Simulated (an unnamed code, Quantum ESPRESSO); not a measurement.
# Evanescent states of MgSe, zinc blende type, lattice constant set to 5.9 Å, part 2 of 4

Aim: how fast states decay in the gap of MgSe, zinc blende type, lattice constant set to 5.9 Å.

Quantum ESPRESSO 7.5; plane-wave DFT, LDA, GBRV ultrasoft pseudopotentials; cross-check by the unnamed code with PAW datasets.

So far. Step 2 (Self-consistent run): The run needed 9 iterations to bring the estimated error under 1e-09 Ry.

The structure was built from a prototype and need not be the compound's stable phase.

## 3. Complex bands with pwcond.x

Level of this step: complex band structure by pwcond; plane-wave DFT, LDA, GBRV ultrasoft pseudopotentials (Quantum ESPRESSO).

ikind = 0 solves one period of the crystal for all kz, real and complex, at each energy and k across. ewind and epsproj trim the two-dimensional plane-wave basis; nz1 sets the subslabs.

File cbs.in:

```
&inputcond
  outdir = './out'
  prefixl = 'scf'
  band_file = 'cbs'
  ikind = 0
  ewind = 4.0
  epsproj = 1e-05
  nz1 = 7
  energy0 = 4.93
  denergy = -0.17
/
4
  0.00000000 0.00000000 1.00000000
  0.50000000 0.00000000 1.00000000
  0.50000000 0.50000000 1.00000000
  0.25000000 0.00000000 1.00000000
42
```

On the command line:

```console
OMP_NUM_THREADS=1 mpirun -n 2 pwcond.x -in cbs.in > cbs.out
```

What it wrote:

```text
[banner, memory and clock lines left out]
Program PWCOND v.7.5 starts

          URL

     ./out/scf.save/

     IMPORTANT: XC functional enforced from input :
     Exchange-correlation= PZ
                           (   1   1   0   0   0   0   0)
     Any further DFT definition will be discarded
     Please, verify this is what you really want

     Reading collected, re-writing distributed wavefunctions

===== INPUT FILE containing the left lead =====

     GEOMETRY:

     lattice parameter (alat)  =       7.8838  a.u.
     the volume                =     692.9831 (a.u.)^3
     the cross section         =      62.1544 (a.u.)^2
     l of the unit cell        =       1.4142 (alat)
     number of atoms/cell      =            4
     number of atomic types    =            2

     crystal axes: (cart. coord. in units of alat)
               a(1) = (  1.0000  0.0000  0.0000 )
               a(2) = (  0.0000  1.0000  0.0000 )
               a(3) = (  0.0000  0.0000  1.4142 )

   Cartesian axes

     site n.     atom                  positions (alat units)
          1        Mg     tau(  1)=(  0.0000  0.0000  1.4142  )
          2        Se     tau(  2)=(  0.5000  0.0000  0.3536  )
          3        Mg     tau(  3)=(  0.5000  0.5000  0.7071  )
          4        Se     tau(  4)=(  0.0000  0.5000  1.0607  )

     nr1s                      =           32
     nr2s                      =           32
     nr3s                      =           45
     nr1sx                     =           32
     nr2sx                     =           32
     nr3sx                     =           45
     nr1                       =           36
     nr2                       =           36
     nr3                       =           54
     nr1x                      =           36
     nr2x                      =           36
     nr3x                      =           54

 _______________________________
  Radii of nonlocal spheres:

     type       ibeta     ang. mom.          radius (alat units)
       Mg         1         0                    0.1921
       Mg         2         0                    0.1921
       Mg         3         0                    0.1921
       Mg         4         1                    0.1921
       Mg         5         1                    0.1921
       Mg         6         2                    0.1921
       Mg         7         2                    0.1921
       Se         1         0                    0.2293
       Se         2         0                    0.2293
       Se         3         1                    0.2293
       Se         4         1                    0.2293
       Se         5         2                    0.2293
       Se         6         2                    0.2293
----- General information -----

----- Complex band structure calculation -----

     nrx                       =           32
     nry                       =           32
     nz1                       =            7

     energy0               =         4.9E+00
     denergy               =        -1.7E-01
     nenergy               =         42
     ecut2d                =         4.0E+01
     ewind                 =         4.0E+00
     epsproj               =         1.0E-05

     number of k_|| points=    4
                       cryst. coord.
        k(    1) = (   0.0000000   0.0000000), wk =   0.2500000
        k(    2) = (   0.5000000   0.0000000), wk =   0.2500000
        k(    3) = (   0.5000000   0.5000000), wk =   0.2500000
        k(    4) = (   0.2500000   0.0000000), wk =   0.2500000
----- Information about left lead -----

     nocros                   =           19
     noins                    =           55
     norb                     =           93
     norbf                    =           93
     nrz                      =           45

      iorb      type   ibeta   ang. mom.   m       position (alat)
        1        1       1        0        1   taunew(   1)=(  0.0000  0.0000  0.0000)
        2        1       2        0        1   taunew(   2)=(  0.0000  0.0000  0.0000)
        3        1       3        0        1   taunew(   3)=(  0.0000  0.0000  0.0000)
        4        1       4        1        1   taunew(   4)=(  0.0000  0.0000  0.0000)
        5        1       4        1        2   taunew(   5)=(  0.0000  0.0000  0.0000)
        6        1       4        1        3   taunew(   6)=(  0.0000  0.0000  0.0000)
        7        1       5        1        1   taunew(   7)=(  0.0000  0.0000  0.0000)
        8        1       5        1        2   taunew(   8)=(  0.0000  0.0000  0.0000)
        9        1       5        1        3   taunew(   9)=(  0.0000  0.0000  0.0000)
       10        1       6        2        1   taunew(  10)=(  0.0000  0.0000  0.0000)
       11        1       6        2        2   taunew(  11)=(  0.0000  0.0000  0.0000)
       12        1       6        2        3   taunew(  12)=(  0.0000  0.0000  0.0000)
       13        1       6        2        4   taunew(  13)=(  0.0000  0.0000  0.0000)
       14        1       6        2        5   taunew(  14)=(  0.0000  0.0000  0.0000)
       15        1       7        2        1   taunew(  15)=(  0.0000  0.0000  0.0000)
       16        1       7        2        2   taunew(  16)=(  0.0000  0.0000  0.0000)
       17        1       7        2        3   taunew(  17)=(  0.0000  0.0000  0.0000)
       18        1       7        2        4   taunew(  18)=(  0.0000  0.0000  0.0000)
       19        1       7        2        5   taunew(  19)=(  0.0000  0.0000  0.0000)
       20        2       1        0        1   taunew(  20)=(  0.5000  0.0000  0.3536)
       21        2       2        0        1   taunew(  21)=(  0.5000  0.0000  0.3536)
       22        2       3        1        1   taunew(  22)=(  0.5000  0.0000  0.3536)
       23        2       3        1        2   taunew(  23)=(  0.5000  0.0000  0.3536)
       24        2       3        1        3   taunew(  24)=(  0.5000  0.0000  0.3536)
       25        2       4        1        1   taunew(  25)=(  0.5000  0.0000  0.3536)
       26        2       4        1        2   taunew(  26)=(  0.5000  0.0000  0.3536)
       27        2       4        1        3   taunew(  27)=(  0.5000  0.0000  0.3536)
       28        2       5        2        1   taunew(  28)=(  0.5000  0.0000  0.3536)
       29        2       5        2        2   taunew(  29)=(  0.5000  0.0000  0.3536)
       30        2       5        2        3   taunew(  30)=(  0.5000  0.0000  0.3536)
       31        2       5        2        4   taunew(  31)=(  0.5000  0.0000  0.3536)
       32        2       5        2        5   taunew(  32)=(  0.5000  0.0000  0.3536)
       33        2       6        2        1   taunew(  33)=(  0.5000  0.0000  0.3536)
       34        2       6        2        2   taunew(  34)=(  0.5000  0.0000  0.3536)
       35        2       6        2        3   taunew(  35)=(  0.5000  0.0000  0.3536)
       36        2       6        2        4   taunew(  36)=(  0.5000  0.0000  0.3536)
       37        2       6        2        5   taunew(  37)=(  0.5000  0.0000  0.3536)
       38        1       1        0        1   taunew(  38)=(  0.5000  0.5000  0.7071)
       39        1       2        0        1   taunew(  39)=(  0.5000  0.5000  0.7071)
       40        1       3        0        1   taunew(  40)=(  0.5000  0.5000  0.7071)
       41        1       4        1        1   taunew(  41)=(  0.5000  0.5000  0.7071)
       42        1       4        1        2   taunew(  42)=(  0.5000  0.5000  0.7071)
       43        1       4        1        3   taunew(  43)=(  0.5000  0.5000  0.7071)
       44        1       5        1        1   taunew(  44)=(  0.5000  0.5000  0.7071)
       45        1       5        1        2   taunew(  45)=(  0.5000  0.5000  0.7071)
       46        1       5        1        3   taunew(  46)=(  0.5000  0.5000  0.7071)
       47        1       6        2        1   taunew(  47)=(  0.5000  0.5000  0.7071)
       48        1       6        2        2   taunew(  48)=(  0.5000  0.5000  0.7071)
       49        1       6        2        3   taunew(  49)=(  0.5000  0.5000  0.7071)
       50        1       6        2        4   taunew(  50)=(  0.5000  0.5000  0.7071)
       51        1       6        2        5   taunew(  51)=(  0.5000  0.5000  0.7071)
       52        1       7        2        1   taunew(  52)=(  0.5000  0.5000  0.7071)
       53        1       7        2        2   taunew(  53)=(  0.5000  0.5000  0.7071)
       54        1       7        2        3   taunew(  54)=(  0.5000  0.5000  0.7071)
       55        1       7        2        4   taunew(  55)=(  0.5000  0.5000  0.7071)
       56        1       7        2        5   taunew(  56)=(  0.5000  0.5000  0.7071)
       57        2       1        0        1   taunew(  57)=(  0.0000  0.5000  1.0607)
       58        2       2        0        1   taunew(  58)=(  0.0000  0.5000  1.0607)
       59        2       3        1        1   taunew(  59)=(  0.0000  0.5000  1.0607)
       60        2       3        1        2   taunew(  60)=(  0.0000  0.5000  1.0607)
       61        2       3        1        3   taunew(  61)=(  0.0000  0.5000  1.0607)
       62        2       4        1        1   taunew(  62)=(  0.0000  0.5000  1.0607)
       63        2       4        1        2   taunew(  63)=(  0.0000  0.5000  1.0607)
       64        2       4        1        3   taunew(  64)=(  0.0000  0.5000  1.0607)
       65        2       5        2        1   taunew(  65)=(  0.0000  0.5000  1.0607)
       66        2       5        2        2   taunew(  66)=(  0.0000  0.5000  1.0607)
       67        2       5        2        3   taunew(  67)=(  0.0000  0.5000  1.0607)
       68        2       5        2        4   taunew(  68)=(  0.0000  0.5000  1.0607)
       69        2       5        2        5   taunew(  69)=(  0.0000  0.5000  1.0607)
       70        2       6        2        1   taunew(  70)=(  0.0000  0.5000  1.0607)
       71        2       6        2        2   taunew(  71)=(  0.0000  0.5000  1.0607)
       72        2       6        2        3   taunew(  72)=(  0.0000  0.5000  1.0607)
       73        2       6        2        4   taunew(  73)=(  0.0000  0.5000  1.0607)
       74        2       6        2        5   taunew(  74)=(  0.0000  0.5000  1.0607)
       75        1       1        0        1   taunew(  75)=(  0.0000  0.0000  1.4142)
       76        1       2        0        1   taunew(  76)=(  0.0000  0.0000  1.4142)
       77        1       3        0        1   taunew(  77)=(  0.0000  0.0000  1.4142)
       78        1       4        1        1   taunew(  78)=(  0.0000  0.0000  1.4142)
       79        1       4        1        2   taunew(  79)=(  0.0000  0.0000  1.4142)
       80        1       4        1        3   taunew(  80)=(  0.0000  0.0000  1.4142)
       81        1       5        1        1   taunew(  81)=(  0.0000  0.0000  1.4142)
       82        1       5        1        2   taunew(  82)=(  0.0000  0.0000  1.4142)
       83        1       5        1        3   taunew(  83)=(  0.0000  0.0000  1.4142)
       84        1       6        2        1   taunew(  84)=(  0.0000  0.0000  1.4142)
       85        1       6        2        2   taunew(  85)=(  0.0000  0.0000  1.4142)
       86        1       6        2        3   taunew(  86)=(  0.0000  0.0000  1.4142)
       87        1       6        2        4   taunew(  87)=(  0.0000  0.0000  1.4142)
       88        1       6        2        5   taunew(  88)=(  0.0000  0.0000  1.4142)
       89        1       7        2        1   taunew(  89)=(  0.0000  0.0000  1.4142)
       90        1       7        2        2   taunew(  90)=(  0.0000  0.0000  1.4142)
       91        1       7        2        3   taunew(  91)=(  0.0000  0.0000  1.4142)
       92        1       7        2        4   taunew(  92)=(  0.0000  0.0000  1.4142)
       93        1       7        2        5   taunew(  93)=(  0.0000  0.0000  1.4142)
 ngper, shell number =          193          29
 ngper, n2d =          193         144
---  E-Ef =    4.9300000  k =    0.0000000   0.0000000
---  ie =          1  ik =          1
 Nchannels of the left tip =            2
 Right moving states:
   k1(2pi/a)   k2(2pi/a)   E-Ef (eV)
   0.2129200  -0.0000000   4.9300000
  -0.3952003  -0.0000000   4.9300000
 Left moving states:
   k1(2pi/a)   k2(2pi/a)   E-Ef (eV)
  -0.2129200  -0.0000000   4.9300000
   0.3952003   0.0000000   4.9300000

---  E-Ef =    4.7600000  k =    0.0000000   0.0000000
---  ie =          2  ik =          1
 Nchannels of the left tip =            1
 Right moving states:
   k1(2pi/a)   k2(2pi/a)   E-Ef (eV)
  -0.4287251  -0.0000000   4.7600000
 Left moving states:
   k1(2pi/a)   k2(2pi/a)   E-Ef (eV)
   0.4287251   0.0000000   4.7600000
[... further energies and points left out ...]
---  E-Ef =   -1.8700000  k =    0.2500000   0.0000000
---  ie =         41  ik =          4
 Nchannels of the left tip =            2
 Right moving states:
   k1(2pi/a)   k2(2pi/a)   E-Ef (eV)
   0.1195933   0.0000000  -1.8700000
  -0.1849767  -0.0000000  -1.8700000
 Left moving states:
   k1(2pi/a)   k2(2pi/a)   E-Ef (eV)
  -0.1195933   0.0000000  -1.8700000
   0.1849767   0.0000000  -1.8700000

---  E-Ef =   -2.0400000  k =    0.2500000   0.0000000
---  ie =         42  ik =          4
 Nchannels of the left tip =            1
 Right moving states:
   k1(2pi/a)   k2(2pi/a)   E-Ef (eV)
  -0.2402628  -0.0000000  -2.0400000
 Left moving states:
   k1(2pi/a)   k2(2pi/a)   E-Ef (eV)
   0.2402628   0.0000000  -2.0400000

Note: The following floating-point exceptions are signalling: IEEE_UNDERFLOW_FLAG IEEE_DENORMAL
Note: The following floating-point exceptions are signalling: IEEE_UNDERFLOW_FLAG IEEE_DENORMAL
```

Read from the output:

```
peak of the smallest κ at the zone centre : 0.177 Å⁻¹
energy of the peak at the zone centre     : 1.19 eV
peak of the smallest κ at (1/2, 0)        : 0.325 Å⁻¹
peak of the smallest κ at (1/2, 1/2)      : 0.378 Å⁻¹
peak of the smallest κ at (1/4, 0)        : 0.346 Å⁻¹
```

K across = (0, 0) in the cell's reciprocal vectors; values within 0.0025 1/Å of each other count once, columns are sorted by size at each energy, a dash where no further value was kept. The Im kz of the slowest decaying states by energy, zero at the highest filled level of the SCF mesh:

```
energy (eV)  decay 1 (Å⁻¹)  decay 2 (Å⁻¹)  decay 3 (Å⁻¹)
      -2.04          0.628          0.809           1.19
      -1.70          0.502          0.785           1.15
      -1.36          0.315           0.76           1.11
      -1.02          0.734           1.07           1.23
      -0.68          0.708           1.03            1.2
      -0.34           0.68          0.984           1.16
       0.00          0.013          0.017          0.651
       0.34          0.127            0.3          0.619
       0.68          0.162          0.397          0.586
       1.02          0.176          0.457          0.549
       1.36          0.175          0.497          0.509
       1.53           0.17          0.488          0.512
       1.87          0.149           0.44          0.535
       2.21          0.107          0.386          0.547
       2.55          0.319          0.458          0.558
       2.89          0.231          0.347          0.561
       3.23          0.042          0.177           0.56
       3.57          0.553          0.581           1.34
       3.91          0.494          0.543           1.30
       4.25          0.385          0.528           1.27
       4.59          0.066          0.225          0.509
       4.93          0.124          0.486           1.20
```

K across = (0, 0) in the cell's reciprocal vectors. The Re kz of states that move upwards by energy, zero at the highest filled level of the SCF mesh:

```
energy (eV)  channel 1 (Å⁻¹)  channel 2 (Å⁻¹)  channel 3 (Å⁻¹)
      -2.04            0.516                -                -
      -1.87           -0.504                -                -
      -1.53           -0.421                -                -
      -1.36           -0.382                -                -
      -1.02           -0.306            0.262            0.262
      -0.85           -0.269            0.402            0.402
      -0.68           -0.231            0.512            0.512
      -0.34           -0.351           -0.351           -0.150
      -0.17           -0.237           -0.237           -0.102
       0.00                -                -                -
       0.17                -                -                -
       0.34                -                -                -
       0.68                -                -                -
       0.85                -                -                -
       1.02                -                -                -
       1.36                -                -                -
       1.53                -                -                -
       1.87                -                -                -
       2.04                -                -                -
       2.21                -                -                -
       2.55           0.0579                -                -
       2.72            0.111                -                -
       3.06            0.182                -                -
       3.23            0.213                -                -
       3.57            0.231            0.242            0.272
       3.74            0.288            0.301            0.321
       3.91            0.331            0.339            0.384
       4.25            0.400            0.437            0.487
       4.42            0.450            0.498                -
       4.76           -0.457                -                -
       4.93           -0.421            0.227                -
```

K across = (1/2, 0) in the cell's reciprocal vectors; values within 0.0025 1/Å of each other count once, columns are sorted by size at each energy, a dash where no further value was kept. Im kz of the slowest decaying states against energy, zero at the highest filled level of the SCF mesh:

```
energy (eV)  decay 1 (Å⁻¹)  decay 2 (Å⁻¹)  decay 3 (Å⁻¹)
      -2.04           0.14           1.09           1.28
      -1.87          0.126           1.06           1.26
      -1.70          0.093           1.02           1.24
      -1.53          0.986           1.23           1.94
      -1.36          0.945           1.21           1.93
      -1.02          0.844           1.18           1.91
      -0.85          0.776           1.16           1.90
      -0.68          0.683           1.14           1.89
      -0.51          0.517           1.13           1.87
      -0.34          0.067          0.361           1.11
      -0.17          0.147          0.595           1.09
       0.00          0.192          0.676           1.07
       0.17          0.224          0.722           1.06
       0.34          0.249          0.752           1.04
       0.68          0.284          0.785           1.00
       0.85          0.297          0.794          0.982
       1.02          0.307            0.8          0.963
       1.19          0.315          0.803          0.944
       1.36           0.32          0.803          0.925
       1.53          0.324          0.802          0.905
       1.70          0.325            0.8          0.886
       1.87          0.325          0.796          0.866
       2.04          0.323           0.79          0.845
       2.21          0.319          0.784          0.825
       2.55          0.306          0.768          0.783
       2.72          0.296          0.758          0.761
       2.89          0.285          0.739          0.748
       3.06           0.27          0.717          0.737
       3.23          0.253          0.694          0.725
       3.40          0.232           0.67          0.712
       3.57          0.206          0.646          0.699
       3.74          0.173          0.621          0.684
       3.91          0.127          0.595          0.669
       4.25           0.54          0.636           1.51
       4.42           0.51          0.618           1.49
       4.59          0.479          0.599           1.48
       4.76          0.445          0.578           1.46
       4.93          0.408          0.557           1.45
```

(Continued in part 3 of 4.)

[Logs are printed without paths, hosts, clocks, repeated set-up lines and the standing remarks that a program may print on its own settings, such as how far it seeks lower states.]

[Hosts, paths, dates, database ids (printed as entryN), source tags and the programs' standing remarks are cut or masked in the printed files.]

[Maps of the electrostatic potential energy from the unnamed code leave out the sawtooth potential of an applied field or a dipole correction, so their vacuum need not be flat; planar profiles and work functions include it.]
